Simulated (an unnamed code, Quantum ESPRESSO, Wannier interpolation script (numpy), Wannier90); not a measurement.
# 1T MnS2 monolayer: topological class of the filled bands

Do the filled bands of 1T MnS2 monolayer carry a topological index?

Program: the unnamed code. Level of theory: PBE with U = 4 eV on Mn, plane waves, spinors with spin–orbit coupling. Results are calculated unless marked as measured.

Report form: the programs' logs are mostly left out.

## (1) The structure

The cell holds 3 atoms: 1 Mn and 2 S. Cell: a = 3.348 Å, b = 3.348 Å, c = 15.820 Å, α = 90.0°, β = 90.0°, γ = 120.0°. own sheet built from covalent radii, 13 A of vacuum; start for a relaxation. Vacuum lies along c.

 

## (2) Coarse relaxation

The built sheet is only a guess, so atoms and in-plane cell are relaxed first, cheaply: no spin–orbit coupling and a coarse mesh. The height of the cell is held.

The input, input.yaml:

```yaml
crystal:
  lattice:
    - [3.34768, 0.0, 0.0]
    - [-1.67384, 2.899176, 0.0]
    - [0.0, 0.0, 15.82]
  atoms:
    - { symbol: Mn, position: [0.0, 0.0, 0.5], spin: 4.0 }
    - { symbol: S, position: [0.33333333, 0.66666667, 0.58899497] }
    - { symbol: S, position: [0.66666667, 0.33333333, 0.41100503] }
magnetization:
  spin_polarized: true
kpoints:
  mp_grid: { grid: [6, 6, 1] }
scf:
  occupations: { method: fermi_dirac, width: 0.05 }
  max_iter: 100
hamiltonian:
  xc: pbe
  hubbard: { sites: [{ species: Mn, l: d, u_eff: 4.0 }] }
relax:
  adjacent_minimum: "off"
  f_tol: 0.05
  max_steps: 40
  cell: { fix: [c, alpha, beta] }
```

Run with:

```bash
$ dft run input.yaml --threads 4 --pin off --max-ram 10240MiB --backend cpu --events-out ev --progress --plain --runs-dir out
```

Wall time 6.4 s (4 threads of Arm Neoverse V1, shared host); peak memory 0.47 GiB.

The steps of the relaxation:

| step | energy less that of the first step (eV) | largest force component (eV/Å) | pressure (GPa) | volume (Å³) |
| --- | --- | --- | --- | --- |
| 1 | 0.0000 | 0.2720 | 0.75 | 153.54 |
| 2 | -0.0878 | 0.0827 | 0.35 | 165.10 |
| 3 | -0.0909 | 0.0096 | 0.05 | 167.31 |
| 4 | -0.0910 | 0.0008 | 0.00 | 167.68 |
| 5* | -0.0919 | 0.0006 | 0.01 | 167.68 |

Relaxation steps marked * repeat the geometry before them on a plane-wave basis chosen anew for their cell, so energy and pressure can jump there.

The run keeps the 12 symmetry operations that it works with, so distortions that break them were not tested.

| cell as run | before | after | change |
| --- | --- | --- | --- |
| a (Å) | 3.348 | 3.498 | +4.5 % |
| b (Å) | 3.348 | 3.498 | +4.5 % |

The atoms that moved most (Å, along periodic axes as changes of fractional coordinates times the final cell, across vacuum about the mean position):

| atom | dx | dy | dz | length |
| --- | --- | --- | --- | --- |
| S2 | 0.000 | 0.000 | -0.099 | 0.099 |
| S3 | 0.000 | 0.000 | 0.099 | 0.099 |

The relaxed structure:

```xyz
3
Lattice="3.4984 0.0000 0.0000 -1.7492 3.0297 0.0000 0.0000 0.0000 15.8200" Properties=species:S:1:pos:R:3
Mn    0.0000    0.0000    7.9100
S     0.0000    2.0198    9.2190
S     1.7492    1.0099    6.6010
```

## (3) Relaxation

A finer mesh and a tighter force limit carry the relaxation on; a new start also renews the basis for the changed cell.

input.yaml, the sections that differ from step 2:

```yaml
crystal:
  lattice:
    - [3.4984212861, 0.0, 0.0]
    - [-1.7492106431, 3.0297217069, 0.0]
    - [0.0, 0.0, 15.82]
  atoms:
    - { symbol: Mn, position: [0.0, 0.0, 0.5], spin: 4.0 }
    - { symbol: S, position: [0.3333333333, 0.6666666667, 0.5827437826] }
    - { symbol: S, position: [0.6666666667, 0.3333333333, 0.4172562174] }
kpoints:
  mp_grid: { grid: [8, 8, 1] }
relax:
  adjacent_minimum: "off"
  f_tol: 0.01
  max_steps: 60
  cell: { fix: [c, alpha, beta] }
# magnetization, scf, hamiltonian: as in step 2
```

It took 5.2 s on 4 threads; peak memory 0.48 GiB.

Little changed from the start: no atom moved by 0.005 Å and no cell edge by 0.1 %.

The relaxations use PAW potentials, the runs below norm-conserving ones.

## (4) SCF on spinors, the unnamed code

Spin–orbit coupling can change the order of the bands, so the run uses two-component states.

Starting order: parallel moments, majority spin along (0.00, 0.00, 1.00).

The input, input.yaml:

```yaml
crystal:
  lattice:
    - [3.4976005009, 0.0, 0.0]
    - [-1.7488002505, 3.029010886, 0.0]
    - [0.0, 0.0, 15.82]
  atoms:
    - { symbol: Mn, position: [0.0, 0.0, 0.5], spin: 4.0, spin_axis: [0.0, 0.0, 1.0] }
    - { symbol: S, position: [0.3333333333, 0.6666666667, 0.5829123833] }
    - { symbol: S, position: [0.6666666667, 0.3333333333, 0.4170876167] }
kpoints:
  mp_grid: { grid: [7, 7, 1] }
  band_path:
    path:
      - [0.0, 0.0, 0.0]
      - [0.5, 0.0, 0.0]
      - [0.3333333333, 0.3333333333, 0.0]
      - [0.0, 0.0, 0.0]
    npoints: 15
scf:
  occupations: { method: fermi_dirac, width: 0.05 }
  n_extra_bands: 11
  max_iter: 120
hamiltonian:
  xc: pbe
  pseudopotentials: { kind: nc_fr }
  hubbard: { sites: [{ species: Mn, l: d, u_eff: 4.0 }] }
magnetization:
  noncollinear: true
  spin_orbit: true
basis:
  ecutwfc: 1040.0
output:
  write_bands: true
  eigenvalues: true
checkpoint:
  write: ck
```

The job ended after 70 s (4 threads; peak memory 2.7 GiB; 4.6 min of CPU time).

This step gave:

- Fermi energy: -1.278 eV
- gap, the smaller of mesh and path: 0.069 eV
- magnetization: 3.000 μB

The run ends ferromagnetic, in the typed pattern.

The cutoff lies under the one recommended for these potentials, to save time; total energies need not be converged at it.

## (5) Topological invariants

The run restarts from the converged density, follows the filled states over planes of the zone, and reads parities where the symmetry of the state allows it.

input.yaml, the sections that differ from step 4:

```yaml
kpoints:
  mp_grid: { grid: [7, 7, 1] }
checkpoint:
  read: ck
output:
  topological_invariants: true
# crystal, scf, hamiltonian, magnetization, basis: as in step 4
```

Run time: 50 s. Hardware: 4 threads; peak memory 2 GiB.

Planes of the zone:

| normal | place | result |
| --- | --- | --- |
| b3 | centre | Chern number 0 |

All planes carry Chern number 0, so the filled bands give no quantised Hall current.

## (6) What came out

```yaml
direct_gap_between_filled_and_empty_bands: open
chern_numbers_of_the_planes: 0
```

All planes carry Chern number 0, so the filled bands give no quantised Hall current. The typed magnetic state was kept; it was not shown to be the lowest, and a real sample may order otherwise.

[Logs and program files are shortened in this print: banners, set-up blocks, solver, clock and traceback lines can be left out without a mark of their own.]

[Logs are printed without paths, hosts, clocks, repeated set-up lines and the standing remarks that a program may print on its own settings, such as how far it seeks lower states.]

[Hosts, paths, dates, database ids (printed as entryN), source tags and the programs' standing remarks are cut or masked in the printed files.]

[Where a cell is said to come from a database of computed structures, the database is the Materials Project.]

[Lattice constants of own cells that a recipe calls measured were typed without a cited source.]

[This study's Quantum ESPRESSO runs used version 7.5.]
